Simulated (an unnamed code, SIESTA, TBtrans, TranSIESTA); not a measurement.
# Transport through 5 layers of Li in Ta(100), on the host's in-plane sites (relaxed at zero bias, lead layers held), part 2 of 5

A study of how the conductance of 5 layers of Li in Ta(100), on the host's in-plane sites (relaxed at zero bias, lead layers held) changes with the level of theory. The current runs along the third cell vector; the first and last atoms are layers of the leads.

SIESTA 5.4.2, the unnamed code, TranSIESTA 5.4.2 and TBtrans 5.4.2; PBE, numerical atomic orbitals (DZP), PseudoDojo norm-conserving files converted to PSML; other levels are named step by step (the session's first sound run).

So far. Step 2 (Relaxation with the leads held): The path lists 20 of the run's 21 geometries; the energy of the last one is missing from the table. From the first geometry to the last the energy changes by -0.294 eV.

## 3. The same cell by plane waves

This step: PBE, plane waves with PAW; transmission by layers (unnamed code).

Plane waves have no basis tied to the atoms, so this run checks the orbital bases from outside. It uses PAW potentials and a periodic cell whose end atoms stand for the leads. Level: PBE, plane waves with PAW; transmission by layers.

The input, input.yaml:

```yaml
crystal:
  lattice:
    - [3.32, 0.0, 0.0]
    - [0.0, 3.32, 0.0]
    - [0.0, 0.0, 30.8129220496]
  atoms:
    - { symbol: Ta, position: [0.0, 0.0, 0.0269367507] }
    - { symbol: Ta, position: [0.5000000001, 0.5000000001, 0.0808102521] }
    - { symbol: Ta, position: [0.0, 0.0, 0.1346837536] }
    - { symbol: Ta, position: [0.5000000001, 0.5000000001, 0.188557255] }
    - { symbol: Ta, position: [-6.17e-08, -2.28e-08, 0.2424770215] }
    - { symbol: Ta, position: [0.5000000103, 0.4999998713, 0.2899445589] }
    - { symbol: Li, position: [-2.059e-07, -4.62e-08, 0.3501190898] }
    - { symbol: Li, position: [0.5000000898, 0.4999998563, 0.4078765491] }
    - { symbol: Li, position: [1.506e-07, 7.5e-09, 0.4730033876] }
    - { symbol: Li, position: [0.4999999504, 0.500000116, 0.5382780715] }
    - { symbol: Li, position: [-2.816e-07, 1.814e-07, 0.5950696831] }
    - { symbol: Ta, position: [0.4999997213, 0.5000000224, 0.6555150161] }
    - { symbol: Ta, position: [-1.06e-07, 6.46e-08, 0.7030104385] }
    - { symbol: Ta, position: [0.4999999619, 0.4999999526, 0.7565829383] }
    - { symbol: Ta, position: [0.0, 0.0, 0.8114427435] }
    - { symbol: Ta, position: [0.5000000001, 0.5000000001, 0.865316245] }
    - { symbol: Ta, position: [0.0, 0.0, 0.9191897464] }
    - { symbol: Ta, position: [0.5000000001, 0.5000000001, 0.9730632479] }
kpoints:
  mp_grid: { grid: [8, 8, 1] }
hamiltonian:
  xc: pbe
scf:
  occupations: { method: fermi_dirac, width: 0.05 }
output:
  transmission: { leads: [[0, 2]], e_range: [-1.0, 1.0], de: 0.04, kmesh: [16, 16] }
  write_potential: true
  write_density: true
  volumetric_format: npy
```

Started as:

```console
$ dft run input.yaml --threads 4 --pin off --max-ram 16384MiB --backend cpu --events-out ev --progress --plain --runs-dir out
```

Numbers of over 12 decimals in the logs are rounded to 6 here.

The program printed:

```text
Warning: the atoms were moved onto the symmetric positions of the space group found under crystal.symmetry.tolerance 1.0e-5 (fractional; no operation is sought that the atoms, as they stand in a round, miss by more than twice it, and no atom is moved by as much as it), and the run uses the moved positions. Before a round's move an operation carried an atom to 1.99e-6 Å from where it should land, the largest such dist [...]
Engine: dft, aarch64-unknown-linux-gnu
Pseudopotentials: kind: paw
Pseudopotential: Ta, paw, valence charge 13, recommended cutoff 420 eV (normal), Ta.paw
Pseudopotential: Li, paw, valence charge 3, recommended cutoff 420 eV (normal), Li.paw
Functional definition: PBE
  parameter kappa = 0.804
  parameter beta = 0.066725
  exchange = pbe_x(kappa = kappa, mu = beta*pi^2/3)
  correlation = pbe_c(beta = beta)
Crystal: 18 atoms, lattice volume = 339.632 Å³
Basis set: ecut = 420 eV, 6727 PW (Γ)
Bands: 111, of which v1, the nominal top of the filled ones, is band 92 counted from 1 (91 counted from 0)
Symmetry: 8 space group operations
Space group: P4mm (ITA 99), of the structure as read, at distance tolerance 7.0e-5 Å
k-points: 15 of 64
Non-local potential: Ta, projectors of the file, l = 0: 3, l = 1: 2, l = 2: 2, l = 3: 1
Non-local potential: Li, projectors of the file, l = 0: 3, l = 1: 2, l = 2: 1
PAW form: soft (Blöchl's): semilocal exchange-correlation on the pseudo side does not see the compensation charge
PAW one-centre angular grid: Ta, 590 points (default); XC on 64 Gauss nodes
PAW one-centre angular grid: Li, 110 points (default); XC on 64 Gauss nodes
Initial density: superposition of atomic densities (neutral atoms: chi_scale 0, normalization atom), corrected by the library's trained network
Initial wavefunctions: pseudopotential atomic-orbital guess
Functional: x = pbe(κ = 0.804, μ = 0.219515), c = pbe(β = 0.066725)
SCF iter   1: F=—  HF=-130141.660110 eV  |F-HF|=—  |Δ(HF+E_count)|=         —  Δρ=1.60e-2  dr2=1.21e2  ethr=1.77e-3  ⟨swp⟩=10.3  Hψ=8093  notcnv=0  defer=10
preconditioner: auto → Kerker (q_TF=auto, 2.463 Å⁻¹)  [metal: Δε(μ)=0.012 eV  Ē_g=3.864 eV  σ=0.050 eV  W_gap=0.06  n_scr=84 (ndim 8)  ℏωp=16.9 eV  f_vac=0.000  D(μ)=18.17/eV (n_scr^D=190)]
SCF iter   2: F=—  HF=-130141.133134 eV  |F-HF|=—  |Δ(HF+E_count)|=   5.27e-1  Δρ=7.24e-3  dr2=2.81e1  ethr=1.77e-3  ⟨swp⟩=1.3  Hψ=1933  notcnv=0  defer=7
SCF iter   3: F=—  HF=-130140.985169 eV  |F-HF|=—  |Δ(HF+E_count)|=   1.48e-1  Δρ=1.54e-3  dr2=6.45e-2  ethr=1.77e-3  ⟨swp⟩=1.1  Hψ=1592  notcnv=0  defer=7
SCF iter   4: F=—  HF=-130140.983493 eV  |F-HF|=—  |Δ(HF+E_count)|=   1.68e-3  Δρ=4.47e-4  dr2=5.56e-2  ethr=3.50e-5  ⟨swp⟩=2.7  Hψ=2014  notcnv=0  defer=59
SCF iter   5: F=—  HF=-130140.983255 eV  |F-HF|=—  |Δ(HF+E_count)|=   2.39e-4  Δρ=1.24e-4  dr2=6.35e-4  ethr=3.02e-5  ⟨swp⟩=1.0  Hψ=1596  notcnv=0  defer=59
SCF iter   6: F=—  HF=-130140.983248 eV  |F-HF|=—  |Δ(HF+E_count)|=   6.58e-6  Δρ=5.17e-5  dr2=2.73e-5  ethr=3.45e-7  ⟨swp⟩=2.0  Hψ=1872  notcnv=0  defer=59
SCF iter   7: F=—  HF=-130140.983660 eV  |F-HF|=—  |Δ(HF+E_count)|=   4.12e-4  Δρ=1.22e-5  dr2=1.30e-5  ethr=1.49e-8  ⟨swp⟩=2.0  Hψ=2127  notcnv=0  defer=65
SCF iter   8: F=—  HF=-130140.983660 eV  |F-HF|=—  |Δ(HF+E_count)|=   2.31e-7  Δρ=3.31e-6  dr2=4.82e-7  ethr=7.08e-9  ⟨swp⟩=1.0  Hψ=1596  notcnv=0  defer=65
SCF iter   9: F=-130140.983660 eV  HF=-130140.983660 eV  |F-HF|=6.74e-9  |Δ(HF+E_count)|=   2.32e-8  Δρ=1.05e-6  dr2=1.07e-8  ethr=5.43e-11  ⟨swp⟩=16.0  Hψ=4908  notcnv=0
SCF 1 converged in 9 iterations: F = -130140.983660 eV  dr2 = 1.07e-8
  greatest PAW one-centre occupation: 1.000 electrons in one spin orbital (limit 2), on the Li atom at site 6 (counted from 0), in its partial waves of l = 0
transmission: 234 of 2340 steps passed
transmission: 468 of 2340 steps passed
[...]
transmission: 2340 of 2340 steps passed
SCF converged after 9 iterations
Free energy (F): -130140.983660 eV
Harris-Foulkes:  -130140.983660 eV  (|F-HF|=6.74e-9)
Internal energy: -130140.822159 eV  (E = F + TS)
E sigma→0 (E₀):  -130140.902909 eV
Entropy (-TS):   -0.161502 eV (-8.972 meV/atom)
Fermi energy:    13.152046 eV
--- Per-component energies (eV) ---
  E_band       = -2560.458304
  E_kinetic    = 4858.790595
  E_local      = -79209.373295  (includes V_loc(G=0)·N_el)
  E_nonlocal   = 26.923796
  E_hartree    = 38004.184808
  E_xc         = -2887.782749
  E_vxc        = -2714.067384  (∫ρ·V_xc dr)
  E_paw        = -109260.865642  (= ΣΔE_a)
  E_vpaw       = -1531.111428  (= ΣTr[D̂ρ^β])
  E_aug_tail   = 0.001916  (compensation charges beyond the density's cutoff)
  E_ewald      = 18327.298414
  E_smearing   = -0.161502  (= −TS)
  E_closure    = -0.000000  (closes the sum)
  Σ components = -130140.983660   (vs F -130140.983660, Δ=0.00e0)
--- Band table (eV; the first three rows and the last of 15) ---
  k-point 0: bands = [... 88 lower, 13.8338, 13.8338, 13.8439, 13.8439, 13.9158, 13.9158, 14.0209, 14.0395, ... 15 higher]
  k-point 1: bands = [... 88 lower, 13.4715, 13.5518, 13.5633, 13.6896, 13.7573, 13.9024, 14.0046, 14.0718, ... 15 higher]
  k-point 2: bands = [... 88 lower, 13.0067, 13.1332, 13.2169, 13.3233, 13.3522, 13.6469, 13.7289, 13.8137, ... 15 higher]
  k-point 14: bands = [... 88 lower, 13.0760, 13.0760, 13.5964, 13.5964, 13.9005, 13.9005, 14.2972, 14.2972, ... 15 higher]
--- Transmission ---
  basis      : 97 plane waves across, 52 finite elements along
  points     : 45, standing for a mesh of 16 x 16
  energies   : 51 from -1.000000 to 1.000000 eV about the Fermi level, 0.040000 eV apart; the leads are filled to 0.000000 eV, and channels, transmission and decay are at 0.000000 eV
  crystal 0  : Ta2, at the sites [0, 2], period 3.3200 Å, over 14.94 Å; its Hamiltonian steps by up to 37.3 meV: too much for a lead, lay more layers or, if its atoms are ordered, name the step of that order
    offset         : up to 0.0000 Å between an atom of the period and one for which it stands
    channels       : 2.527344e0 a spin
    conductance    : none, the energies end too early or step too widely for 300 K: set another output.transmission.e_range or a lower de, or, where they end at an eighth of basis.ecutwfc, a higher one
    slowest decay  : 0.0291 /Å at (0.3125, 0.3125)
  junction   : crystal 0 to crystal 0, 0.96 to 28.45 Å
    transmission   : 5.603390e-1 a spin
    conductance    : none, the energies end too early or step too widely for 300 K: set another output.transmission.e_range or a lower de, or, where they end at an eighth of basis.ecutwfc, a higher one
```

Run time: 2.6 min. Hardware: 4 threads of Arm Neoverse V1, shared host; peak memory 1.2 GiB; 9.6 min of CPU time.

In the SCF lines HF is the Harris–Foulkes energy and dr2 the Hartree energy of the density residual, in eV; the loop may stop once dr2 is under the threshold and the program's other checks hold. Hψ counts applications of the Hamiltonian.

Numbers from this step:

```yaml
free_energy: -130140.9837 eV
transmission_at_the_fermi_level: 0.5603
```

One spin. The transmission by energy, zero at the Fermi level:

energy (eV), transmission and a bar from the least value:
```
   -1.000      0.268 ##########
   -0.920      0.293 ############
   -0.880      0.288 ###########
   -0.800      0.264 ##########
   -0.720      0.322 #############
   -0.640      0.354 ###############
   -0.600      0.364 ################
   -0.520      0.417 ###################
   -0.440      0.415 ##################
   -0.360      0.560 ##########################
   -0.320      0.550 ##########################
   -0.280      0.624 ##############################
   -0.240      0.605 #############################
   -0.160      0.603 #############################
   -0.120      0.559 ##########################
   -0.040      0.580 ############################
    0.000      0.560 ##########################
    0.040      0.503 #######################
    0.120      0.454 #####################
    0.160      0.447 ####################
    0.240      0.426 ###################
    0.320      0.414 ##################
    0.360      0.392 #################
    0.440      0.325 #############
    0.520      0.272 ###########
    0.600      0.269 ##########
    0.640      0.239 #########
    0.720      0.246 #########
    0.760      0.289 ###########
    0.800      0.252 #########
    0.880      0.195 ######
    0.920      0.134 ###
    1.000      0.082
```

One spin. Table of open channels of the lead by energy, zero at the Fermi level:

```tsv
energy (eV)	open channels of the lead
-1.000	2.17
-0.920	2.12
-0.880	2.11
-0.800	2.25
-0.720	2.37
-0.640	2.18
-0.600	2.37
-0.520	2.51
-0.440	2.67
-0.360	2.89
-0.320	3.11
-0.240	2.98
-0.160	2.81
-0.120	2.73
-0.040	2.57
0.000	2.53
0.040	2.46
0.120	2.14
0.160	2.11
0.240	1.96
0.320	1.95
0.360	1.93
0.440	1.71
0.520	1.50
0.600	1.43
0.640	1.21
0.720	0.977
0.800	0.961
0.880	0.961
0.920	0.930
1.000	0.898
```

The transmission at the Fermi level is 0.560.

At the Fermi level the transmission is 0.560.

## 4. Bulk run of the lead

This step: PBE, numerical atomic orbitals (DZP), PseudoDojo norm-conserving files converted to PSML; periodic bulk run (SIESTA 5.4.2).

System of this step: principal layer of the lead. Symmetry: Im-3m, No. 229, cubic system. Conventional cell: a = 3.320 Å, b = 3.320 Å, c = 3.320 Å, α = 90.00°, β = 90.00°, γ = 90.00°. Ta has 8 Ta at 2.88 Å nearest.

The half-infinite leads enter through self-energies, which come from the Hamiltonian of one bulk principal layer. This run also gives the lead's Fermi level, to which the junction is matched.

The input, ELEC.fdf:

```
SystemLabel ELEC
NumberOfAtoms 4
NumberOfSpecies 2
%block ChemicalSpeciesLabel
  1 73 Ta
  2 3 Li
%endblock ChemicalSpeciesLabel
LatticeConstant 1.0 Ang
%block LatticeVectors
  3.320000 0.000000 0.000000
  0.000000 3.320000 0.000000
  0.000000 0.000000 6.640000
%endblock LatticeVectors
AtomicCoordinatesFormat Ang
%block AtomicCoordinatesAndAtomicSpecies
  0.000000 0.000000 0.830000 1
  1.660000 1.660000 2.490000 1
  0.000000 0.000000 4.150000 1
  1.660000 1.660000 5.810000 1
%endblock AtomicCoordinatesAndAtomicSpecies
XC.Functional GGA
XC.Authors PBE
PAO.BasisSize DZP
PAO.EnergyShift 0.01 Ry
PAO.SplitNorm 0.15
Mesh.Cutoff 300 Ry
ElectronicTemperature 300 K
Spin non-polarized
MaxSCFIterations 200
SCF.MustConverge true
SCF.DM.Tolerance 0.0001
SCF.H.Tolerance 0.001 eV
SCF.Mixer.Method Pulay
SCF.Mixer.Weight 0.05
SCF.Mixer.History 10
WriteMullikenPop 1
PAO.Polarization.NonPerturbative true
%block kgrid.MonkhorstPack
  8 0 0 0.0
  0 8 0 0.0
  0 0 14 0.0
%endblock kgrid.MonkhorstPack
Diag.ParallelOverK true
TS.HS.Save true
TS.DE.Save true
```

Started as:

```console
$ OMP_NUM_THREADS=1 mpirun -n 4 siesta ELEC.fdf > dzp.lead.out
```

The program printed:

```text
[set-up: chosen lines alone; mixer, timer, moment and ruler lines and repeats of a warning are left out throughout]
                           *  WELCOME TO SIESTA  *
reinit: Reading from file ELEC.fdf
reinit: System Label: ELEC
Semicore shell(s) with  8 electrons included in the valence for Ta
Semicore shell(s) with  2 electrons included in the valence for Li
%block PAO.Basis                 # Define Basis set
# WARNING: This information might be incomplete!
Ta                    5                    # Species label, number of l-shells
 n=5   0   1                         # n, l, Nzeta
   2.856
   1.000
 n=6   0   2                         # n, l, Nzeta
   6.776      5.012
   1.000      1.000
 n=5   1   1                         # n, l, Nzeta
   3.407
   1.000
 n=6   1   1                         # n, l, Nzeta
   6.776
   1.000
 n=5   2   2                         # n, l, Nzeta
   6.057      4.231
   1.000      1.000
Li                    3                    # Species label, number of l-shells
 n=1   0   1                         # n, l, Nzeta
   2.447
   1.000
 n=2   0   2                         # n, l, Nzeta
   8.986      6.783
   1.000      1.000
 n=2   1   1                         # n, l, Nzeta
   8.986
   1.000
%endblock PAO.Basis
siesta: System type = bulk
initatomlists: Number of atoms, orbitals, and projectors:      4    76   128
redata: Spin configuration                          = none
redata: Mesh Cutoff                                 =   300.0000 Ry
redata: Max. number of SCF Iter                     =      200
Total number of electrons:    52.000000
siesta: k-grid: Number of k-points = 488
Attempting to read DM from file... Failed...
InitMesh: MESH = 36 x 36 x 72 = 93312
InitMesh: Mesh cutoff (required, used) =   300.000   324.961 Ry
[...]
iscf     Eharris(eV)        E_KS(eV)     FreeEng(eV)     dDmax    Ef(eV) dHmax(eV)
   scf:    1    -7079.882229    -7080.986430    -7080.995951  0.721360 -2.813639  5.249567
   scf:    2    -7081.614792    -7081.302763    -7081.312344  0.018899 -2.862036  4.854755
   scf:    3    -7084.345432    -7083.163192    -7083.175221  0.196154 -3.539033  0.037239
   scf:    4    -7083.164395    -7083.163971    -7083.176014  0.003818 -3.524208  0.073413
   scf:    5    -7083.165109    -7083.164562    -7083.176631  0.010390 -3.538685  0.011110
   scf:    6    -7083.164573    -7083.164568    -7083.176637  0.000229 -3.539358  0.008370
   scf:    7    -7083.164569    -7083.164569    -7083.176640  0.001043 -3.542762  0.001549
   scf:    8    -7083.164570    -7083.164570    -7083.176641  0.000102 -3.542393  0.000261
mix: Pulay -- inversion failed, > SVD [rank/size] 3 / 7
   scf:    9    -7083.164570    -7083.164570    -7083.176641  0.000012 -3.542338  0.000022
SCF Convergence by DM+H criterion
max |DM_out - DM_in|         :     0.0000123678
max |H_out - H_in|      (eV) :     0.0000220060
SCF cycle converged after 9 iterations
[...]
siesta: E_KS(eV) =            -7083.1646
[...]
Max    0.000000    constrained
[...]
siesta: Final energy (eV):
siesta:  Band Struct. =   -1572.856090
siesta:       Kinetic =    1859.616579
siesta:       Hartree =     801.902506
siesta:         Edftu =       0.000000
siesta:       Eso     =       0.000000
siesta:    Ext. field =       0.000000
siesta:         Exch. =   -1497.572006
siesta:         Corr. =    -111.235598
siesta:     Bulk bias =       0.000000
siesta:   Exch.-corr. =   -1608.807605
siesta:  Ion-electron =   -3929.164563
siesta:       Ion-ion =   -4206.711487
siesta:       Ekinion =       0.000000
siesta: D3 dispersion =       0.000000
siesta:         Total =   -7083.164570
siesta:         Fermi =      -3.542338
[...]
WARNING: BASIS_ENTHALPY and BASIS_HARRIS_ENTHALPY files are deprecated. They will be removed in future releases.
[...]
Mulliken Atomic Populations:
Atom #   charge [q] valence [e]  Species
     1     0.000000   13.000000  Ta
     2     0.000000   13.000000  Ta
     3    -0.000000   13.000000  Ta
     4    -0.000000   13.000000  Ta
--------------------
 Total     0.000000
[...]
Job completed
Job completed
```

Hardware: 4 MPI ranks.

Numbers from this step:

```yaml
free_energy: -7083.1766 eV
fermi_energy: -3.542 eV
orbitals: 76
largest_coupling_past_the_next_principal_layer: 0 eV
```

SIESTA lists orbital radii in bohr. The longest on the lead's atoms, 6.78 bohr, is 3.59 Å, so two such orbitals overlap up to 7.17 Å; the nearest atoms of layers two apart are 8.63 Å apart. The projectors of the pseudopotentials let the Hamiltonian reach a little farther than the overlap.

The open system couples each principal layer to its neighbours alone. The stored Hamiltonian has no element past the next layer.

[end of part 2 of 5]

[Logs are printed without paths, hosts, clocks, repeated set-up lines and the standing remarks that a program may print on its own settings, such as how far it seeks lower states.]

[Hosts, paths, dates, database ids (printed as entryN), source tags and the programs' standing remarks are cut or masked in the printed files.]

[The hand estimate by Mott's formula is printed only where it lies within 25 % of the full integral.]
